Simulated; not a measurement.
# Calculated records

### CaV3, from a guessed structure to a relaxed one

The structure is cubic, space group Pm-3m (No. 221). The conventional cell has a = 4.101 Å, b = 4.101 Å, c = 4.101 Å, α = 90.00°, β = 90.00°, γ = 90.00°. Nearest to V lie 4 Ca at 2.90 Å and 8 V at 2.90 Å. Ca has 12 V at 2.90 Å nearest. Farther neighbours are not listed.

```
method               : DFT, PBE, plane-wave PAW, files of the set soft_1, scalar-relativistic, ferromagnetic start, cell and ions relaxed at zero pressure; PAW set soft_1
program              : unnamed code
settings             : cutoff 420 eV, 7×7×7 k-mesh, Fermi-Dirac occupations, smearing width 0.05 eV, collinear spin, PAW set soft 1, starting moments 2 2 2 0 μB
cost                 : 1 run, 8.5 s in all on 4 threads of Arm Neoverse V1, shared host (the runs of this entry)
notes                : The run is spin-polarised, with a total moment of 0.99 μB a cell (absolute 0.99).
space group, relaxed : Pm-3m
conventional cell    : a = 4.101, b = 4.101, c = 4.101 Å; α = 90.0°, β = 90.0°, γ = 90.0°
volume per atom      : 17.24 Å³ (guess 17.52)
total moment         : 0.99 μB in the cell of 4 atoms
```

CaV3 relaxes to Pm-3m with a = 4.101, b = 4.101 and c = 4.101 Å. The guessed volume was 2 % too large.

[Logs are printed without paths, hosts, clocks, repeated set-up lines and the standing remarks that a program may print on its own settings, such as how far it seeks lower states.]

[Hosts, paths, dates, database ids (printed as entryN), source tags and the programs' standing remarks are cut or masked in the printed files.]
